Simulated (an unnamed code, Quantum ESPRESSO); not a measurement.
# HfTi in the Bh ordering: electron–phonon coupling with Quantum ESPRESSO, part 2 of 5

Each step names its level of theory.

So far. Step 2 (Tight relaxation): The largest force is now zero by symmetry and the largest stress component 0.0051 GPa. Step 3 (Ground state with pw.x): With these potentials, mesh and smearing the cell is at -0.13 GPa. The relaxed cell has a = 3.055, c = 4.773 Å (conventional setting).

The structure was built from a prototype and need not be the compound's stable phase.

## 4. Second program, linear response: cold smearing of 0.2 eV

Level of this step: DFT PBEsol, scalar-relativistic, plane waves, GBRV ultrasoft pseudopotentials (Quantum ESPRESSO).

ph.x gives each mode's frequency and linewidth; λ of a mode follows from Gaussian double-delta sums over the k mesh, here at four widths.

Contents of ph.in:

```
phonons and couplings
&inputph
   prefix = 'x'
   outdir = './tmp'
   tr2_ph = 1.0d-15
   fildyn = 'x.dyn'
   fildvscf = 'dvscf'
   ldisp = .true.
   nq1 = 2
   nq2 = 2
   nq3 = 2
   electron_phonon = 'simple'
   el_ph_ngauss = 0
   el_ph_sigma = 0.00734986
   el_ph_nsigma = 4
   alpha_mix(1) = 0.5
   amass(1) = 178.49
   amass(2) = 47.867
/
```

Command:

```console
OMP_NUM_THREADS=1 mpirun -n 4 ph.x -nk 4 -in ph.in > ph.x.log
```

The log of the run:

```text
[banner, memory and clock lines left out]
Program PHONON v.7.5

     ./tmp/x.save/

     IMPORTANT: XC functional enforced from input :
     Exchange-correlation= PBESOL
                           (   1   4  10   8   0   0   0)
     Any further DFT definition will be discarded
     Please, verify this is what you really want

     G-vector sticks info

     Check: negative core charge=   -0.000007

     negative rho (up, down):  1.112E-01 0.000E+00
     Reading collected, re-writing distributed wavefunctions in ./tmp/

     Dynamical matrices for ( 2, 2, 2)  uniform grid of q-points
     (   4 q-points):
       N         xq(1)         xq(2)         xq(3)
       1   0.000000000   0.000000000   0.000000000
       2   0.000000000   0.000000000  -0.320046349
       3   0.000000000  -0.577350269   0.000000000
       4   0.000000000  -0.577350269  -0.320046349

     Number and degeneracy of irreps per q-point
       N         xq(1)         xq(2)         xq(3)   N irreps
       1   0.000000000   0.000000000   0.000000000       4
        2   2   1   1
       2   0.000000000   0.000000000  -0.320046349       4
        1   1   2   2
       3   0.000000000  -0.577350269   0.000000000       6
     No degeneracy
       4   0.000000000  -0.577350269  -0.320046349       6
     No degeneracy

     Saving dvscf to file. Distribute only q points, not irreducible representations.

     Calculation of q =    0.0000000   0.0000000   0.0000000

     phonons and couplings

     bravais-lattice index     =            4
     lattice parameter (alat)  =       5.7736  a.u.
     unit-cell volume          =     260.3855 (a.u.)^3
     number of atoms/cell      =            2
     number of atomic types    =            2
     kinetic-energy cut-off    =      45.0000  Ry
     charge density cut-off    =     360.0000  Ry
     convergence threshold     =      1.0E-15
     beta                      =       0.5000
     number of iterations used =            4
     Exchange-correlation= PBESOL
                           (   1   4  10   8   0   0   0)

     celldm(1)=    5.77355  celldm(2)=    0.00000  celldm(3)=    1.56227
     celldm(4)=    0.00000  celldm(5)=    0.00000  celldm(6)=    0.00000

     crystal axes: (cart. coord. in units of alat)
               a(1) = (  1.0000  0.0000  0.0000 )
               a(2) = ( -0.5000  0.8660  0.0000 )
               a(3) = (  0.0000  0.0000  1.5623 )

     reciprocal axes: (cart. coord. in units 2 pi/alat)
               b(1) = (  1.0000  0.5774 -0.0000 )
               b(2) = (  0.0000  1.1547  0.0000 )
               b(3) = (  0.0000 -0.0000  0.6401 )

     Atoms inside the unit cell:

     Cartesian axes

     site n.  atom      mass           positions (alat units)
        1  Hf    178.4900   tau(    1) = (   -0.00000    0.57735    0.39057  )
        2  Ti     47.8670   tau(    2) = (    0.50000    0.28868    1.17171  )

     Computing dynamical matrix for
                    q = (   0.0000000   0.0000000   0.0000000 )

     13 Sym.Ops. (with q -> -q+G )

     G cutoff =  303.9686  (  30097 G-vectors)     FFT grid: ( 36, 36, 60)
     G cutoff =  151.9843  (  10659 G-vectors)  smooth grid: ( 25, 25, 40)

     number of k points=    30  Marzari-Vanderbilt smearing, width (Ry)=  0.0147

     PseudoPot. # 1 for Hf read from file:
     ./pseudo/Hf.upf
     Pseudo is Ultrasoft + core correction, Zval = 12.0
     Using radial grid of  921 points,  8 beta functions with:
                l(1) =   0
                l(2) =   0
                l(3) =   0
                l(4) =   1
                l(5) =   1
                l(6) =   2
                l(7) =   2
                l(8) =   3
     Q(r) pseudized with  6 coefficients,  rinner =    1.200   1.200   1.200
                                                       1.200   1.200   1.200
                                                       1.200

     PseudoPot. # 2 for Ti read from file:
     ./pseudo/Ti.upf
     Pseudo is Ultrasoft + core correction, Zval = 12.0
     Using radial grid of  851 points,  6 beta functions with:
                l(1) =   0
                l(2) =   0
                l(3) =   1
                l(4) =   1
                l(5) =   2
                l(6) =   2
     Q(r) pseudized with  6 coefficients,  rinner =    1.000   1.000   1.000
                                                       1.000   1.000

     Mode symmetry, D_3h (-62m) point group:

     Atomic displacements:
     There are    4 irreducible representations

     Representation     1      2 modes -  To be done

     Representation     2      2 modes -  To be done

     Representation     3      1 modes -  To be done

     Representation     4      1 modes -  To be done

     Alpha used in Ewald sum =   2.8000

     negative rho (up, down):  1.112E-01 0.000E+00

     Representation #   1 modes #   1   2

     Self-consistent Calculation

     Pert. #  1: Fermi energy shift (Ry) =     3.6140E-20    -1.5673E-38
     Pert. #  2: Fermi energy shift (Ry) =    -1.2649E-18    -6.2693E-38

      thresh= 1.000E-02 alpha_mix =  0.500 |ddv_scf|^2 =  2.806E-06

     Pert. #  1: Fermi energy shift (Ry) =     4.5175E-20    -9.7958E-40
     Pert. #  2: Fermi energy shift (Ry) =    -4.9693E-20     3.9183E-39

      thresh= 1.675E-04 alpha_mix =  0.500 |ddv_scf|^2 =  5.229E-08

     Pert. #  1: Fermi energy shift (Ry) =    -9.9385E-20    -6.1224E-41
     Pert. #  2: Fermi energy shift (Ry) =    -8.1315E-20    -2.4489E-40

      thresh= 2.287E-05 alpha_mix =  0.500 |ddv_scf|^2 =  1.847E-09

     Pert. #  1: Fermi energy shift (Ry) =    -1.6771E-19    -1.5306E-41
     Pert. #  2: Fermi energy shift (Ry) =    -1.0051E-19    -6.1224E-41

      thresh= 4.297E-06 alpha_mix =  0.500 |ddv_scf|^2 =  2.031E-11

     Pert. #  1: Fermi energy shift (Ry) =     9.5997E-21    -1.9132E-42
     Pert. #  2: Fermi energy shift (Ry) =    -8.6962E-20    -7.6530E-42

      thresh= 4.506E-07 alpha_mix =  0.500 |ddv_scf|^2 =  1.135E-12

     Pert. #  1: Fermi energy shift (Ry) =    -3.6592E-19    -3.8265E-42
     Pert. #  2: Fermi energy shift (Ry) =    -1.6715E-19    -1.5306E-41

      thresh= 1.065E-07 alpha_mix =  0.500 |ddv_scf|^2 =  7.919E-15

     Pert. #  1: Fermi energy shift (Ry) =    -2.7105E-20    -3.8265E-42
     Pert. #  2: Fermi energy shift (Ry) =    -1.2310E-19    -1.5306E-41

      thresh= 8.899E-09 alpha_mix =  0.500 |ddv_scf|^2 =  1.100E-15

     Pert. #  1: Fermi energy shift (Ry) =    -7.3410E-20    -3.8265E-42
     Pert. #  2: Fermi energy shift (Ry) =    -1.0051E-19    -1.5306E-41

      thresh= 3.317E-09 alpha_mix =  0.500 |ddv_scf|^2 =  1.392E-17

     End of self-consistent calculation

     Convergence has been achieved

[...]
atomic species   valence    mass     pseudopotential
     Hf               12.00   178.49000     Hf( 1.00)
     Ti               12.00    47.86700     Ti( 1.00)

     12 Sym. Ops. (no inversion) found

   Cartesian axes

     site n.     atom                  positions (alat units)
         1        Hf     tau(   1) = (  -0.0000000   0.5773503   0.3905684  )
         2        Ti     tau(   2) = (   0.5000000   0.2886751   1.1717053  )

     number of k points=   126  Marzari-Vanderbilt smearing, width (Ry)=  0.0147

     Number of k-points >= 100: set verbosity='high' to print them.

     Dense  grid:    30097 G-vectors     FFT dimensions: (  36,  36,  60)

     Smooth grid:    10659 G-vectors     FFT dimensions: (  25,  25,  40)

     Check: negative core charge=   -0.000007

     The potential is recalculated from file :
     ./tmp/_ph0/x.q_4/x.save/charge-density

     negative rho (up, down):  1.112E-01 0.000E+00
     Starting wfcs are   23 atomic wfcs

     Band Structure Calculation
     Davidson diagonalization with overlap

     ethr =  4.17E-11,  avg # of iterations = 13.3

     End of band structure calculation

     Number of k-points >= 100: set verbosity='high' to print the bands.

     the Fermi energy is    14.5152 ev

     Writing config to output data dir ./tmp/_ph0/x.q_4/x.save/ :
     XML data file

     phonons and couplings

     bravais-lattice index     =            4
     lattice parameter (alat)  =       5.7736  a.u.
     unit-cell volume          =     260.3855 (a.u.)^3
     number of atoms/cell      =            2
     number of atomic types    =            2
     kinetic-energy cut-off    =      45.0000  Ry
     charge density cut-off    =     360.0000  Ry
     convergence threshold     =      1.0E-15
     beta                      =       0.5000
     number of iterations used =            4
     Exchange-correlation= PBESOL
                           (   1   4  10   8   0   0   0)

     celldm(1)=    5.77355  celldm(2)=    0.00000  celldm(3)=    1.56227
     celldm(4)=    0.00000  celldm(5)=    0.00000  celldm(6)=    0.00000

     crystal axes: (cart. coord. in units of alat)
               a(1) = (  1.0000  0.0000  0.0000 )
               a(2) = ( -0.5000  0.8660  0.0000 )
               a(3) = (  0.0000  0.0000  1.5623 )

     reciprocal axes: (cart. coord. in units 2 pi/alat)
               b(1) = (  1.0000  0.5774 -0.0000 )
               b(2) = (  0.0000  1.1547  0.0000 )
               b(3) = (  0.0000 -0.0000  0.6401 )

     Atoms inside the unit cell:

     Cartesian axes

     site n.  atom      mass           positions (alat units)
        1  Hf    178.4900   tau(    1) = (   -0.00000    0.57735    0.39057  )
        2  Ti     47.8670   tau(    2) = (    0.50000    0.28868    1.17171  )

     Computing dynamical matrix for
                    q = (   0.0000000  -0.5773503  -0.3200463 )

      5 Sym.Ops. (with q -> -q+G )

     G cutoff =  303.9686  (  30097 G-vectors)     FFT grid: ( 36, 36, 60)
     G cutoff =  151.9843  (  10659 G-vectors)  smooth grid: ( 25, 25, 40)

     number of k points=   126  Marzari-Vanderbilt smearing, width (Ry)=  0.0147

     PseudoPot. # 1 for Hf read from file:
     ./pseudo/Hf.upf
     Pseudo is Ultrasoft + core correction, Zval = 12.0
     Using radial grid of  921 points,  8 beta functions with:
[...]
l(7) =   2
                l(8) =   3
     Q(r) pseudized with  6 coefficients,  rinner =    1.200   1.200   1.200
                                                       1.200   1.200   1.200
                                                       1.200

     PseudoPot. # 2 for Ti read from file:
     ./pseudo/Ti.upf
     Pseudo is Ultrasoft + core correction, Zval = 12.0
     Using radial grid of  851 points,  6 beta functions with:
                l(1) =   0
                l(2) =   0
                l(3) =   1
                l(4) =   1
                l(5) =   2
                l(6) =   2
     Q(r) pseudized with  6 coefficients,  rinner =    1.000   1.000   1.000
                                                       1.000   1.000

     Atomic displacements:
     There are    6 irreducible representations

     Representation     1      1 modes -  To be done

     Representation     2      1 modes -  To be done

     Representation     3      1 modes -  To be done

     Representation     4      1 modes -  To be done

     Representation     5      1 modes -  To be done

     Representation     6      1 modes -  To be done

     Alpha used in Ewald sum =   2.8000

     negative rho (up, down):  1.112E-01 0.000E+00

     Representation #   1 mode #   1

     Self-consistent Calculation

[...]
End of self-consistent calculation

     Convergence has been achieved

     Representation #   2 mode #   2

     Self-consistent Calculation

[...]
End of self-consistent calculation

     Convergence has been achieved

     Representation #   3 mode #   3

     Self-consistent Calculation

[...]
End of self-consistent calculation

     Convergence has been achieved

     Representation #   4 mode #   4

     Self-consistent Calculation

[...]
End of self-consistent calculation

     Convergence has been achieved

     Representation #   5 mode #   5

     Self-consistent Calculation

[...]
End of self-consistent calculation

     Convergence has been achieved

     Representation #   6 mode #   6

     Self-consistent Calculation

[...]
thresh= 3.839E-05 alpha_mix =  0.500 |ddv_scf|^2 =  3.124E-06

      thresh= 1.768E-04 alpha_mix =  0.500 |ddv_scf|^2 =  7.769E-08

      thresh= 2.787E-05 alpha_mix =  0.500 |ddv_scf|^2 =  4.437E-09

      thresh= 6.661E-06 alpha_mix =  0.500 |ddv_scf|^2 =  1.783E-10

      thresh= 1.335E-06 alpha_mix =  0.500 |ddv_scf|^2 =  8.138E-13

      thresh= 9.021E-08 alpha_mix =  0.500 |ddv_scf|^2 =  1.377E-13

      thresh= 3.710E-08 alpha_mix =  0.500 |ddv_scf|^2 =  2.415E-15

      thresh= 4.914E-09 alpha_mix =  0.500 |ddv_scf|^2 =  7.951E-16

     End of self-consistent calculation

     Convergence has been achieved

     Number of q in the star =    3
     List of q in the star:
          1   0.000000000  -0.577350269  -0.320046349
          2   0.500000000   0.288675135   0.320046349
          3  -0.500000000   0.288675135   0.320046349

     Diagonalizing the dynamical matrix

     q = (    0.000000000  -0.577350269  -0.320046349 )

 **************************************************************************
     freq (    1) =       2.761679 [THz] =      92.119708 [cm-1]
     freq (    2) =       3.162260 [THz] =     105.481631 [cm-1]
     freq (    3) =       4.182537 [THz] =     139.514406 [cm-1]
     freq (    4) =       4.919901 [THz] =     164.110218 [cm-1]
     freq (    5) =       6.413612 [THz] =     213.935056 [cm-1]
     freq (    6) =       7.785209 [THz] =     259.686613 [cm-1]
 **************************************************************************

     Gaussian Broadening:   0.007 Ry, ngauss=   0
     DOS = 10.924927 states/spin/Ry/Unit Cell at Ef= 14.546673 eV
     double delta at Ef =104.610935
[...]
Gaussian Broadening:   0.015 Ry, ngauss=   0
     DOS = 11.032728 states/spin/Ry/Unit Cell at Ef= 14.496510 eV
     double delta at Ef =149.498231
[...]
Gaussian Broadening:   0.022 Ry, ngauss=   0
     DOS = 12.712282 states/spin/Ry/Unit Cell at Ef= 14.454268 eV
     double delta at Ef =253.801476
[...]
lambda(    5)=  0.0899   gamma=   44.89 GHz
     lambda(    6)=  0.0339   gamma=   24.95 GHz

     Gaussian Broadening:   0.029 Ry, ngauss=   0
     DOS = 14.304941 states/spin/Ry/Unit Cell at Ef= 14.425145 eV
     double delta at Ef =363.421121
     lambda(    1)=  0.1102   gamma=   11.48 GHz
     lambda(    2)=  0.0889   gamma=   12.15 GHz
     lambda(    3)=  0.0729   gamma=   17.41 GHz
     lambda(    4)=  0.0657   gamma=   21.72 GHz
     lambda(    5)=  0.1018   gamma=   57.23 GHz
     lambda(    6)=  0.0393   gamma=   32.50 GHz
```

Hardware: 4 MPI ranks of Arm Neoverse V2, shared host.

Numbers from this step:

```
highest frequency, solved or plainly interpolated : 259.7 cm⁻¹
omega log against width                           : 14.92, 14.1, 14.05, 14.42 meV, at widths 0.1 to 0.4 eV
```

As ph.x prints them, no sum rule imposed; at the zone centre the sum is no linewidth. Double-delta sums:

```tsv
q1	q2	q3	star	mode	omega (meV)	lambda_q, sigma 0.1 eV	lambda_q, sigma 0.2 eV	lambda_q, sigma 0.3 eV	lambda_q, sigma 0.4 eV	half width at sigma 0.2 (meV)
0	0	0	1	1	-1.818	0	0	0	0	4.14e-5
0	0	0	1	2	-1.748	0	0	0	0	0
0	0	0	1	3	-1.748	0	0	0	0	0
0	0	0	1	4	13.23	1.096	0.49	0.2993	0.2287	0.2187
0	0	0	1	5	13.23	1.096	0.49	0.2993	0.2287	0.2187
0	0	0	1	6	22.43	0.0221	0.1968	0.2624	0.2205	0.2523
0	0	-0.5	1	1	5.793	0.18	0.1711	0.1741	0.162	0.01464
0	0	-0.5	1	2	5.793	0.18	0.1711	0.1741	0.162	0.01464
0	0	-0.5	1	3	11.88	0.4114	0.2641	0.1783	0.1432	0.09495
0	0	-0.5	1	4	11.88	0.4114	0.2641	0.1783	0.1432	0.09495
0	0	-0.5	1	5	13.1	0.0205	0.0552	0.0739	0.0799	0.02415
0	0	-0.5	1	6	26.49	0.0247	0.0551	0.0756	0.0825	0.09855
0	-0.5	0	3	1	9.379	0.2796	0.1988	0.1953	0.1993	0.04454
0	-0.5	0	3	2	9.516	0.0097	0.0831	0.1221	0.1607	0.01919
0	-0.5	0	3	3	19.51	0.044	0.0485	0.0518	0.0611	0.04711
0	-0.5	0	3	4	22.29	0.1206	0.0514	0.0488	0.0568	0.06501
0	-0.5	0	3	5	25.91	0.0062	0.0443	0.0613	0.0812	0.07577
0	-0.5	0	3	6	26.23	0.2825	0.1213	0.1025	0.1154	0.2126
0	-0.5	-0.5	3	1	11.42	0.0657	0.0563	0.0786	0.1102	0.01873
0	-0.5	-0.5	3	2	13.08	0.095	0.1167	0.0963	0.0889	0.05083
0	-0.5	-0.5	3	3	17.3	0.0277	0.0526	0.061	0.0729	0.04007
0	-0.5	-0.5	3	4	20.35	0.0147	0.0382	0.0529	0.0657	0.04024
0	-0.5	-0.5	3	5	26.52	0.1592	0.103	0.0899	0.1018	0.1847
0	-0.5	-0.5	3	6	32.2	0.0175	0.0296	0.0339	0.0393	0.07808
```

Mean over the q mesh without its centre; few wavevectors enter, so none of the widths can be taken as converged. Coupling constant λ, lambda against Gaussian width:

```tsv
Gaussian width (eV)	coupling constant λ, lambda
0.100	0.656
0.200	0.545
0.300	0.548
0.400	0.605
```

λ runs from 0.656 at 0.1 eV to 0.605 at 0.4 eV.

(Part 2 of 5 ends here.)

[Logs are printed without paths, hosts, clocks, repeated set-up lines and the standing remarks that a program may print on its own settings, such as how far it seeks lower states.]

[Hosts, paths, dates, database ids (printed as entryN), source tags and the programs' standing remarks are cut or masked in the printed files.]
